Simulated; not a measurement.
# linear Ir chain, moments started antiparallel: one chain at several levels of theory, part 2 of 3

Aim: how far do the period, the moment and the conductance of the linear Ir chain, moments started antiparallel depend on the functional, the datasets and spin-orbit coupling, and at what cost?

DFT PBE, plane waves, PAW; relaxation of a chain's period (the session's first sound run).

So far. Step 2 (Relaxation of atoms and period, level PBE, cutoff 420 …): The cell's length comes to 4.555 Å with no moment. The two atoms stand evenly on a line, so the true period is half of it. That is -15 % against the start, more than a small adjustment.

**3. Bands of the perfect wire, level PBE, cutoff 420 eV**

This step: DFT PBE, plane waves, PAW; channels and complex bands of a perfect chain.

At the relaxed period the Bloch states of the perfect chain are found at each energy: those that move forward count the open channels, and those that decay describe how a disturbance dies away inside the wire itself. An energy step of 0.035 eV is under the 0.039 eV that the program asks for its thermal average at 300 K.

input.yaml

```yaml
crystal:
  lattice:
    - [7.5, 0.0, 0.0]
    - [0.0, 7.5, 0.0]
    - [0.0, 0.0, 4.5551241628]
  atoms:
    - { symbol: Ir, position: [0.5, 0.5, 0.0] }
    - { symbol: Ir, position: [0.5, 0.5, 0.5] }
kpoints:
  mp_grid: { grid: [1, 1, 18] }
  band_path: { path: ["Γ", Z], npoints: 60 }
scf:
  occupations: { method: fermi_dirac, width: 0.05 }
hamiltonian:
  xc: pbe
output:
  transmission:
    e_range: [-2, 2]
    de: 0.035
    kmesh: [1, 1]
    reduced_basis: true
    leads: [[0, 0]]
  dos: { projected: true, e_range: [-6, 4] }
  write_potential: true
  write_density: true
  volumetric_format: npy
  elf: true
```

Launch:

```
dft run input.yaml --threads 4 --pin off --max-ram 8192MiB --backend cpu --events-out ev --progress --plain --runs-dir out
```

Numbers of over 12 decimals in the logs are rounded to 6 here.

The program printed:

```text
[...]
Crystal: 2 atoms, lattice volume = 256.226 Å³
Basis set: ecut = 420 eV, 5039 PW (Γ)
Bands: 21, of which v1, the nominal top of the filled ones, is band 17 counted from 1 (16 counted from 0)
Symmetry: 32 space group operations
[...]
k-points: 10 of 18
[...]
SCF iter   1: F=—  HF=-23862.947390 eV  |F-HF|=—  |Δ(HF+E_count)|=         —  Δρ=9.70e-3  dr2=9.64e-2  ethr=1.77e-3  ⟨swp⟩=6.3  Hψ=1012  notcnv=0
[...]
SCF iter   7: F=-23862.964206 eV  HF=-23862.964206 eV  |F-HF|=8.07e-9  |Δ(HF+E_count)|=   3.21e-8  Δρ=2.76e-6  dr2=1.86e-8  ethr=2.94e-10  ⟨swp⟩=4.6  Hψ=672  notcnv=0
SCF 1 converged in 7 iterations: F = -23862.964206 eV  dr2 = 1.86e-8
[...]
NSCF: frozen V_eff on 61 k-points
transmission: 6 of 36 steps passed
transmission: 12 of 36 steps passed
[...]
transmission: 36 of 36 steps passed
WARN: The output density's exchange-correlation potential varies sharply where the density is thin. Do not read a vacuum level from v_tot or v_xc, or from such a field of the output density. On a cell that repeats whose density bears no net charge and no dipole along the vacuum's axis use v_es (v_loc + v_h of the components); under efield.dipole_correction with no amplitude use v_es + v_field, which holds any externa [...]
SCF converged after 7 iterations
Free energy (F): -23862.964206 eV
[...]
Internal energy: -23862.893510 eV  (E = F + TS)
E sigma→0 (E₀):  -23862.928858 eV
Entropy (-TS):   -0.070696 eV (-35.348 meV/atom)
Fermi energy:    -2.350996 eV
[...]
--- Band table (eV; the first three rows and the last of 10) ---
  k-point 0: bands = [... 13 lower, -3.8540, -2.2852, -2.2844, -1.3563, -0.1530, -0.1530, 0.7713, 0.7713]
  k-point 1: bands = [... 13 lower, -3.8437, -2.2992, -2.2984, -1.3947, -0.3543, -0.3543, 0.9370, 0.9370]
  k-point 2: bands = [... 13 lower, -3.8130, -2.3407, -2.3398, -1.5067, -0.7735, -0.7735, 1.2547, 1.2547]
  k-point 9: bands = [... 13 lower, -4.4465, -3.1335, -3.1335, -3.1300, -3.1300, -3.0436, -3.0436, 3.8296]
--- Transmission ---
  basis      : 497 plane waves across, 6 finite elements along
  points     : 1, standing for a mesh of 1 x 1
  filling    : by the input's occupations and mesh, since the crystals that have channels conduct as metals do. If one of these is a semiconductor, that mesh has misplaced its level
  energies   : 115 from -2.000000 to 1.990000 eV about the Fermi level, 0.035000 eV apart; the leads are filled to 0.000000 eV, and channels, transmission and decay are at -0.005000 eV
  crystal 0  : Ir2, at the sites [0, 0], period 4.5551 Å: whole cells are its period
    offset         : up to 0.0000 Å between an atom of the period and one for which it stands
    filled         : 0.5 meV under the level at which it is neutral
    channels       : 6.000000e0 a spin
    conductance    : 8.0663e14 S/m² at 300 K; may be off by some 0.0 % by where its bands' edges are placed, 0.0 % from the distance to neutral
```

Elapsed: 16 s, on 4 threads of Arm Neoverse V2, shared host; peak memory 0.53 GiB.

Reading the cycles: dr2 is the Hartree energy of the density residual (eV), the measure of convergence; HF is the Harris–Foulkes estimate of the energy, which meets the free energy F at convergence.

This step gave:

```
energy at zero smearing                                  : -23862.9289 eV
channels at the energy nearest the Fermi level, one spin : 6
conductance of the lead as this run defines it           : 5.856 G₀
band gap                                                 : 0 eV
```

Table of open channels of the lead, one spin by energy, zero at the Fermi level:

```csv
energy (eV),"open channels of the lead, one spin"
-2.000,4
-1.790,4
-1.615,4
-1.405,6
-1.195,6
-0.985,6
-0.810,6
-0.600,6
-0.390,6
-0.215,6
-0.005,6
0.205,4
0.415,4
0.590,4
0.800,4
1.010,3
1.185,3
1.395,3
1.605,3
1.815,3
```

The slowest values at each energy, most degenerate partners merged, listed up to 1.5 1/Å. Im kz of the slowest decaying states against energy, zero at the Fermi level:

```csv
energy (eV),decay 1 (Å⁻¹),decay 2 (Å⁻¹),decay 3 (Å⁻¹),decay 4 (Å⁻¹)
-2.000,0.511,0.515,1.36,1.39
-1.790,0.391,0.396,1.34,1.37
-1.615,0.243,0.251,1.32,1.36
-1.405,1.30,1.33,1.48,-
-1.195,1.28,1.31,1.46,-
-0.985,1.26,1.29,1.45,-
-0.810,1.24,1.27,1.43,-
-0.600,1.22,1.25,1.41,-
-0.390,1.20,1.23,1.39,-
-0.215,1.18,1.21,1.37,-
-0.005,1.15,1.19,1.35,-
0.205,0.236,0.236,1.13,1.16
0.415,0.364,0.364,1.11,1.14
0.590,0.436,0.436,1.09,1.12
0.800,0.504,0.504,1.06,1.09
1.010,0.0481,0.558,0.558,1.04
1.185,0.167,0.596,0.596,1.01
1.395,0.237,0.636,0.636,0.989
1.605,0.287,0.670,0.670,0.962
1.815,0.327,0.700,0.700,0.936
```

Electronic bands along the path, in eV, zero at the Fermi level:

```csv
point,band 13,band 14,band 15,band 16,band 17,band 18,band 19,band 20
Γ,-1.51,-1.50,0.07,0.07,0.99,2.20,2.20,3.12
halfway,-1.31,-1.30,-0.20,-0.20,0.28,0.28,0.30,2.71
Z,-2.10,-2.10,-0.78,-0.78,-0.78,-0.78,-0.69,-0.69
```

Electrostatic potential energy in the ca plane at fractional y = 0.500, with atoms of Ir within 0.2 Å of it. With pseudopotentials it is smooth inside the atoms' cores, unlike the true potential.

Ten even steps from '_' (-70 eV) to '@' (3 eV), each cell a mean:
```
@@@@@@@@@@@@@@@@@@@@@@@@@@@@
@@@@@@@@@@@@@@@@@@@@@@@@@@@@
@@@@@@@@@@@@@@@@@@@@@@@@@@@@
@@@@@@@@@@@@@@@@@@@@@@@@@@@@
@@@@@@@@@@@@@@@@@@@@@@@@@@@@
@@@@@@@@@@@@@@@@@@@@@@@@@@@@
@@@@@@@@@@@@@@@@@@@@@@@@@@@@
%%@@@@@@@@@@%%%%@@@@@@@@@@@@
**##%%@@%%##****##%%@@%%##**
..--**%%##==::..--**%%##==::
____--##**::______--##**::__
____--##++..______--**++..__
__..++####--..__..++####--..
==++##%%%%**====++##%%%%**==
%%%%@@@@@@%%%%%%%%@@@@@@%%%%
@@@@@@@@@@@@@@@@@@@@@@@@@@@@
@@@@@@@@@@@@@@@@@@@@@@@@@@@@
@@@@@@@@@@@@@@@@@@@@@@@@@@@@
@@@@@@@@@@@@@@@@@@@@@@@@@@@@
@@@@@@@@@@@@@@@@@@@@@@@@@@@@
@@@@@@@@@@@@@@@@@@@@@@@@@@@@
@@@@@@@@@@@@@@@@@@@@@@@@@@@@
@@@@@@@@@@@@@@@@@@@@@@@@@@@@
```
Columns run along c (4.6 Å; values clipped at the 3rd and 97th percentile), rows up along a (7.5 Å). Atoms in or near the plane, at fractional coordinates: Ir at (0.00, 0.50), Ir at (0.50, 0.50).

Valence density in the ca plane at fractional y = 0.500, with atoms of Ir within 0.2 Å of it. It is the smooth field of the valence electrons, not physical close to the nuclei.

Ten even steps from '_' (0.0 e/Å³) to '@' (9.0 e/Å³), each cell a mean:
```
____________________________
____________________________
____________________________
____________________________
____________________________
____________________________
____________________________
____________________________
....________......________..
**==..____::++**==..____::++
@@##--....==%%@@##--....==%%
@@%%--....++@@@@%%--....++@@
##++::__..--**##++::__..--**
--::______..::--::______..::
____________________________
____________________________
____________________________
____________________________
____________________________
____________________________
____________________________
____________________________
____________________________
```
Columns run along c (4.6 Å), rows up along a (7.5 Å). Atoms in or near the plane, at fractional coordinates: Ir at (0.00, 0.50), Ir at (0.50, 0.50).

ELF in the ca plane at fractional y = 0.500, with atoms of Ir within 0.2 Å of it. It is the smooth field of the valence electrons, not physical close to the nuclei.

Values, 23 rows by 14 columns, each cell a mean:
```
0.01 0.01 0.00 0.00 0.00 0.00 0.01 0.01 0.01 0.00 0.00 0.00 0.00 0.01
0.02 0.01 0.01 0.01 0.01 0.01 0.02 0.02 0.01 0.01 0.01 0.01 0.01 0.02
0.04 0.03 0.02 0.02 0.02 0.03 0.03 0.04 0.03 0.02 0.02 0.02 0.03 0.03
0.08 0.07 0.06 0.05 0.05 0.06 0.08 0.08 0.07 0.06 0.05 0.05 0.06 0.07
0.14 0.13 0.11 0.10 0.10 0.12 0.13 0.14 0.13 0.11 0.10 0.10 0.12 0.13
0.22 0.21 0.19 0.18 0.18 0.19 0.21 0.22 0.21 0.19 0.18 0.18 0.19 0.21
0.28 0.27 0.26 0.27 0.27 0.26 0.28 0.28 0.27 0.26 0.27 0.27 0.26 0.28
0.33 0.31 0.30 0.33 0.32 0.29 0.32 0.33 0.30 0.30 0.33 0.32 0.30 0.32
0.48 0.39 0.31 0.35 0.33 0.32 0.44 0.48 0.39 0.31 0.35 0.32 0.33 0.44
0.66 0.59 0.39 0.34 0.34 0.47 0.63 0.66 0.59 0.39 0.34 0.33 0.47 0.63
0.52 0.63 0.51 0.33 0.37 0.60 0.60 0.52 0.64 0.50 0.34 0.37 0.59 0.61
0.42 0.62 0.54 0.33 0.39 0.62 0.55 0.42 0.64 0.53 0.34 0.39 0.62 0.56
0.64 0.62 0.44 0.33 0.35 0.53 0.64 0.64 0.63 0.44 0.33 0.35 0.53 0.64
0.58 0.48 0.33 0.34 0.33 0.37 0.54 0.58 0.48 0.33 0.34 0.32 0.38 0.53
0.36 0.32 0.30 0.34 0.33 0.30 0.34 0.36 0.32 0.30 0.34 0.32 0.30 0.34
0.30 0.29 0.28 0.29 0.29 0.28 0.29 0.30 0.29 0.28 0.29 0.29 0.28 0.29
0.25 0.24 0.22 0.22 0.22 0.23 0.24 0.25 0.24 0.22 0.22 0.22 0.23 0.24
0.17 0.16 0.14 0.13 0.13 0.14 0.16 0.17 0.16 0.14 0.13 0.13 0.15 0.16
0.10 0.09 0.08 0.07 0.07 0.08 0.09 0.10 0.09 0.07 0.07 0.07 0.08 0.09
0.05 0.05 0.04 0.03 0.03 0.04 0.05 0.05 0.05 0.04 0.03 0.03 0.04 0.05
0.02 0.02 0.01 0.01 0.01 0.02 0.02 0.02 0.02 0.01 0.01 0.01 0.02 0.02
0.01 0.01 0.01 0.00 0.00 0.01 0.01 0.01 0.01 0.01 0.00 0.00 0.01 0.01
0.00 0.00 0.00 0.00 0.00 0.00 0.00 0.00 0.00 0.00 0.00 0.00 0.00 0.00
```
Columns run along c (4.6 Å), rows up along a (7.5 Å). Atoms in or near the plane, at fractional coordinates: Ir at (0.00, 0.50), Ir at (0.50, 0.50).

By hand: the program gives 8.0663 × 10^14 S/m² over the cell's cross-section of 56.25 Å² = 5.625 × 10^-19 m², so one cell conducts 4.537 × 10^-4 S. Divided by G0 = 2e²/h = 7.748 × 10^-5 S this is 5.86 G0, a resistance of 2.20 kΩ.

At the computed energy nearest the Fermi level there are 6 channels a spin, and the thermal average gives 5.86 G₀.

**4. The relaxed wire**

This step: DFT PBEsol, plane waves, PAW; relaxation of a chain's period.

The relaxation is repeated under another functional. PBEsol weakens PBE's gradient terms and usually lands between LDA and PBE.

input.yaml

```yaml
crystal:
  lattice:
    - [7.5, 0.0, 0.0]
    - [0.0, 7.5, 0.0]
    - [0.0, 0.0, 5.358]
  atoms:
    - { symbol: Ir, position: [0.5, 0.5, 0.0], spin: 1.0 }
    - { symbol: Ir, position: [0.5, 0.5, 0.5], spin: -1.0 }
magnetization:
  spin_polarized: true
kpoints:
  mp_grid: { grid: [1, 1, 15] }
scf:
  occupations: { method: fermi_dirac, width: 0.05 }
hamiltonian:
  xc: pbesol
relax:
  cell: { fix: [a, b, alpha, beta, gamma] }
  max_steps: 60
```

The program printed:

```text
[...]
Crystal: 2 atoms, lattice volume = 301.387 Å³
Basis set: ecut = 420 eV, 5929 PW (Γ), exchange–correlation on 108×108×72 points (8 copies of the dense FFT grid, shifted against one another)
Bands: 22, of which v1, the nominal top of the filled ones, is band 17 counted from 1 (16 counted from 0)
Symmetry: 16 space group operations
[...]
0.000000      -0.111333       0.000000
        0.000000       0.000000      -0.000446
  P = ⅓ Tr σ = -0.0744 GPa (-0.744 kbar)
--- Relaxed structure (6 steps of the walk, 6 accepted, 1 SCFs on fresh bases) ---
[...]
cell:  # Å, volume = 253.4065 Å³
    - [7.5, 0.0, 0.0]
    - [0.0, 7.5, 0.0]
    - [0.0, 0.0, 4.505005]
  atoms:
    - { symbol: Ir, position: [0.5, 0.5, 0.0] }
    - { symbol: Ir, position: [0.5, 0.5, 0.5] }
[key lines of the parts left out:]
SCF converged after 8 iterations
Magnetization: 0.0000 μB (17.0000 up, 17.0000 down)
Free energy (F): -23589.307656 eV
Fermi energy:    -2.317711 eV
```

The job ended after 11 s (4 threads; peak memory 0.58 GiB).

Relaxation path:

```csv
step,energy less that of the first step (eV),largest force component (eV/Å),pressure (GPa),volume (Å³)
1,0.0000,0.0000,-3.58,301.39
2,-0.9890,0.0000,-3.56,286.69
3,-1.8479,0.0000,-2.70,272.00
4,-2.3377,0.0000,-0.80,257.31
5,-2.3646,0.0000,0.03,252.88
6,-2.3651,0.0000,-0.07,253.41
7*,-2.3619,0.0000,-0.07,253.41
```

Relaxation steps marked * repeat the geometry before them on a plane-wave basis chosen anew for their cell, so energy and pressure can jump there.

The run keeps the 16 symmetry operations that it works with, so distortions that break them were not tested.

```csv
cell as run,before,after,change
c (Å),5.358,4.505,-15.9 %
```

The relaxed structure:

```xyz
2
Lattice="7.5000 0.0000 0.0000 0.0000 7.5000 0.0000 0.0000 0.0000 4.5050" Properties=species:S:1:pos:R:3
Ir    3.7500    3.7500    0.0000
Ir    3.7500    3.7500    2.2525
```

The cell's length comes to 4.505 Å, -1.1 % against the first run, with no moment. The two atoms stand evenly on a line, so the true period is half of it. That is -16 % against the start, more than a small adjustment.

The cell shrank by 15.9 % in its periodic edges.

**5. Bands of the perfect wire, level PBEsol, cutoff 420 eV**

This step: DFT PBEsol, plane waves, PAW; channels and complex bands of a perfect chain.

The channels are counted again under PBEsol, at the period that it gave.

input.yaml

```yaml
crystal:
  lattice:
    - [7.5, 0.0, 0.0]
    - [0.0, 7.5, 0.0]
    - [0.0, 0.0, 4.505004806]
  atoms:
    - { symbol: Ir, position: [0.5, 0.5, 0.0] }
    - { symbol: Ir, position: [0.5, 0.5, 0.5] }
kpoints:
  mp_grid: { grid: [1, 1, 18] }
  band_path: { path: ["Γ", Z], npoints: 60 }
scf:
  occupations: { method: fermi_dirac, width: 0.05 }
hamiltonian:
  xc: pbesol
output:
  transmission:
    e_range: [-2, 2]
    de: 0.035
    kmesh: [1, 1]
    reduced_basis: true
    leads: [[0, 0]]
  dos: { projected: true, e_range: [-6, 4] }
```

The program printed:

```text
[...]
Crystal: 2 atoms, lattice volume = 253.407 Å³
Basis set: ecut = 420 eV, 4975 PW (Γ)
Bands: 21, of which v1, the nominal top of the filled ones, is band 17 counted from 1 (16 counted from 0)
Symmetry: 32 space group operations
[...]
k-points: 10 of 18
[...]
k-point 9: bands = [... 13 lower, -4.5872, -3.2096, -3.2096, -3.2063, -3.2063, -3.1212, -3.1212, 3.8821]
--- Transmission ---
  basis      : 497 plane waves across, 6 finite elements along
  points     : 1, standing for a mesh of 1 x 1
[...]
crystal 0  : Ir2, at the sites [0, 0], period 4.5050 Å: whole cells are its period
[...]
filled         : 3.9 meV under the level at which it is neutral
    channels       : 6.000000e0 a spin
[...]
[key lines of the parts left out:]
SCF converged after 7 iterations
Free energy (F): -23589.317878 eV
Fermi energy:    -2.382161 eV
```

Run time: 13 s. Hardware: 4 threads; peak memory 0.52 GiB; 44 s of CPU time.

At the computed energy nearest the Fermi level there are 6 channels a spin, and the thermal average gives 5.90 G₀.

**6. The relaxed wire, cutoff 500 eV**

This step: DFT r2SCAN, plane waves, PAW; relaxation of a chain's period.

The relaxation is repeated under another functional. r2SCAN also reads the kinetic-energy density; it often gives larger moments and wider gaps than PBE, at a higher cost. Against the first PBE run of this kind, the cutoff is 500 eV against 420.

input.yaml

```yaml
crystal:
  lattice:
    - [7.5, 0.0, 0.0]
    - [0.0, 7.5, 0.0]
    - [0.0, 0.0, 5.358]
  atoms:
    - { symbol: Ir, position: [0.5, 0.5, 0.0], spin: 1.0 }
    - { symbol: Ir, position: [0.5, 0.5, 0.5], spin: -1.0 }
magnetization:
  spin_polarized: true
kpoints:
  mp_grid: { grid: [1, 1, 15] }
scf:
  occupations: { method: fermi_dirac, width: 0.05 }
hamiltonian:
  xc: r2scan
relax:
  cell: { fix: [a, b, alpha, beta, gamma] }
  max_steps: 60
```

The program printed:

```text
[...]
Crystal: 2 atoms, lattice volume = 301.387 Å³
Basis set: ecut = 500 eV, 7691 PW (Γ), exchange–correlation on 240×240×160 points (64 copies of the dense FFT grid, shifted against one another)
Bands: 22, of which v1, the nominal top of the filled ones, is band 17 counted from 1 (16 counted from 0)
Symmetry: 16 space group operations
[...]
0.000000      -0.114191       0.000000
        0.000000       0.000000      -0.013129
  P = ⅓ Tr σ = -0.0805 GPa (-0.805 kbar)
--- Relaxed structure (8 steps of the walk, 7 accepted, 1 SCFs on fresh bases) ---
[...]
cell:  # Å, volume = 253.2335 Å³
    - [7.5, 0.0, 0.0]
    - [0.0, 7.5, 0.0]
    - [0.0, 0.0, 4.501928]
  atoms:
    - { symbol: Ir, position: [0.5, 0.5, 0.0] }
    - { symbol: Ir, position: [0.5, 0.5, 0.5] }
[key lines of the parts left out:]
SCF converged after 11 iterations
Magnetization: 0.0000 μB (17.0000 up, 17.0000 down)
Free energy (F): -23889.062252 eV
Fermi energy:    -2.379283 eV
```

Run time: 54 s. Hardware: 4 threads; peak memory 1.2 GiB; 3.5 min of CPU time.

The steps of the relaxation:

```csv
step,energy less that of the first step (eV),largest force component (eV/Å),pressure (GPa),volume (Å³)
1,0.0000,0.0000,-2.65,301.39
2,-0.6937,0.0000,-2.41,286.69
3,-1.2103,0.0000,-1.37,272.00
4,-1.5717,0.0000,-0.86,257.31
5,-1.3379,0.0000,2.84,242.62
6,-1.6014,0.0000,-0.27,254.17
7,-1.6032,0.0000,-0.05,253.14
8,-1.6032,0.0000,-0.07,253.23
9*,-1.6007,0.0000,-0.08,253.23
```

Relaxation steps marked * repeat the geometry before them on a plane-wave basis chosen anew for their cell, so energy and pressure can jump there. Relaxation step 5 was tried and not accepted.

The run keeps the 16 symmetry operations that it works with, so distortions that break them were not tested.

```csv
cell as run,before,after,change
c (Å),5.358,4.502,-16.0 %
```

Final coordinates:

```xyz
2
Lattice="7.5000 0.0000 0.0000 0.0000 7.5000 0.0000 0.0000 0.0000 4.5019" Properties=species:S:1:pos:R:3
Ir    3.7500    3.7500    0.0000
Ir    3.7500    3.7500    2.2510
```

The cell's length comes to 4.502 Å, -1.2 % against the first run, with no moment. The two atoms stand evenly on a line, so the true period is half of it. That is -16 % against the start, more than a small adjustment.

The cell shrank by 16.0 % in its periodic edges.

**7. The wire at its relaxed period, level r2SCAN, cutoff 500 eV**

This step: DFT r2SCAN, plane waves, PAW; channels and complex bands of a perfect chain.

The channels are counted again under r2SCAN, at the period that it gave. Its window is narrower, to save time.

input.yaml

```yaml
crystal:
  lattice:
    - [7.5, 0.0, 0.0]
    - [0.0, 7.5, 0.0]
    - [0.0, 0.0, 4.5019281002]
  atoms:
    - { symbol: Ir, position: [0.5, 0.5, 0.0] }
    - { symbol: Ir, position: [0.5, 0.5, 0.5] }
kpoints:
  mp_grid: { grid: [1, 1, 18] }
  band_path: { path: ["Γ", Z], npoints: 60 }
scf:
  occupations: { method: fermi_dirac, width: 0.05 }
hamiltonian:
  xc: r2scan
output:
  transmission:
    e_range: [-0.7, 0.7]
    de: 0.035
    kmesh: [1, 1]
    reduced_basis: true
    leads: [[0, 0]]
  dos: { projected: true, e_range: [-6, 4] }
```

The program printed:

```text
[...]
Crystal: 2 atoms, lattice volume = 253.233 Å³
Basis set: ecut = 500 eV, 6425 PW (Γ), exchange–correlation on 240×240×144 points (64 copies of the dense FFT grid, shifted against one another)
Bands: 21, of which v1, the nominal top of the filled ones, is band 17 counted from 1 (16 counted from 0)
Symmetry: 32 space group operations
[...]
k-points: 10 of 18
[...]
k-point 9: bands = [... 13 lower, -4.7186, -3.3363, -3.3363, -3.3336, -3.3336, -3.1610, -3.1610, 4.1672]
--- Transmission ---
  basis      : 593 plane waves across, 7 finite elements along
  points     : 1, standing for a mesh of 1 x 1
[...]
crystal 0  : Ir2, at the sites [0, 0], period 4.5019 Å: whole cells are its period
[...]
filled         : 0.3 meV over the level at which it is neutral
    channels       : 6.000000e0 a spin
[...]
[key lines of the parts left out:]
SCF converged after 7 iterations
Free energy (F): -23889.058506 eV
Fermi energy:    -2.461198 eV
```

Wall time 18 s (4 threads); peak memory 0.93 GiB; 62 s of CPU time.

Table of open channels of the lead, one spin by energy, zero at the Fermi level:

```csv
energy (eV),"open channels of the lead, one spin"
-0.700,6
-0.665,6
-0.595,6
-0.560,6
-0.490,6
-0.455,6
-0.420,6
-0.350,6
-0.315,6
-0.280,6
-0.210,6
-0.175,6
-0.105,6
-0.070,6
-0.035,6
0.000,6
0.035,6
0.070,4
0.105,4
0.175,4
0.210,4
0.280,4
0.315,4
0.350,4
0.420,4
0.455,4
0.490,4
0.560,4
0.595,4
0.665,4
0.700,4
```

At the computed energy nearest the Fermi level there are 6 channels a spin, and the thermal average gives 5.84 G₀.

(Part 2 of 3 ends here.)

[Logs are printed without paths, hosts, clocks, repeated set-up lines and the standing remarks that a program may print on its own settings, such as how far it seeks lower states.]

[Hosts, paths, dates, database ids (printed as entryN), source tags and the programs' standing remarks are cut or masked in the printed files.]
